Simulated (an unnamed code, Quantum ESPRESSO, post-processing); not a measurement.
# Calculated records

```
Rh(100), 5 layers, one monolayer of N on hollow sites: vacuum level and surface 
1.0
     2.68701    0.00000    0.00000
     0.00000    2.68701    0.00000
     0.00000    0.00000   26.60000
Rh N
5 1
Direct
  0.00000 0.00000 0.83709
  0.50000 0.50000 0.90852
  0.00000 0.00000 0.97995
  0.50000 0.50000 0.05157
  0.00000 0.00000 0.13250
  0.50000 0.50000 0.16291
# method: plane-wave DFT, PBE, GBRV ultrasoft pseudopotentials (and 5 further levels or steps)
# program: unnamed code, Quantum ESPRESSO 7.5 and post-processing
# settings of one run: cutoff 40 Ry, smearing, Marzari-Vanderbilt smearing, smearing width 0.02 Ry, assume isolated esm, esm bc bc1, SCF threshold 1.00e-7 Ry, gbrv-pbe-1.5 potentials, 10×10×1 k-mesh
# notes: Without a correction the vacuum potential slopes by 70 meV/Å, so no single vacuum level can be read.
# covered face by ESM: 6.19 eV
# covered face by the unnamed code: 6.16 eV
```

Wall times in the study that this comes from, which may hold more runs than are used here (Rh5N, 6 atoms), on shared hosts:

| program | run | level | k-mesh | cutoff | hardware | runs | wall time |
| --- | --- | --- | --- | --- | --- | --- | --- |
| unnamed code | relaxation of atoms | PBE | 10×10×1 | 420 eV | 4 threads of Arm Neoverse V1 | 1 | 27 s |

Each time is that of one step. Some steps read the files of earlier runs, which need not all be listed here.

[Logs are printed without paths, hosts, clocks, repeated set-up lines and the standing remarks that a program may print on its own settings, such as how far it seeks lower states.]

[Hosts, paths, dates, database ids (printed as entryN), source tags and the programs' standing remarks are cut or masked in the printed files.]

[Maps of the electrostatic potential energy from the unnamed code leave out the sawtooth potential of an applied field or a dipole correction, so their vacuum need not be flat; planar profiles and work functions include it.]
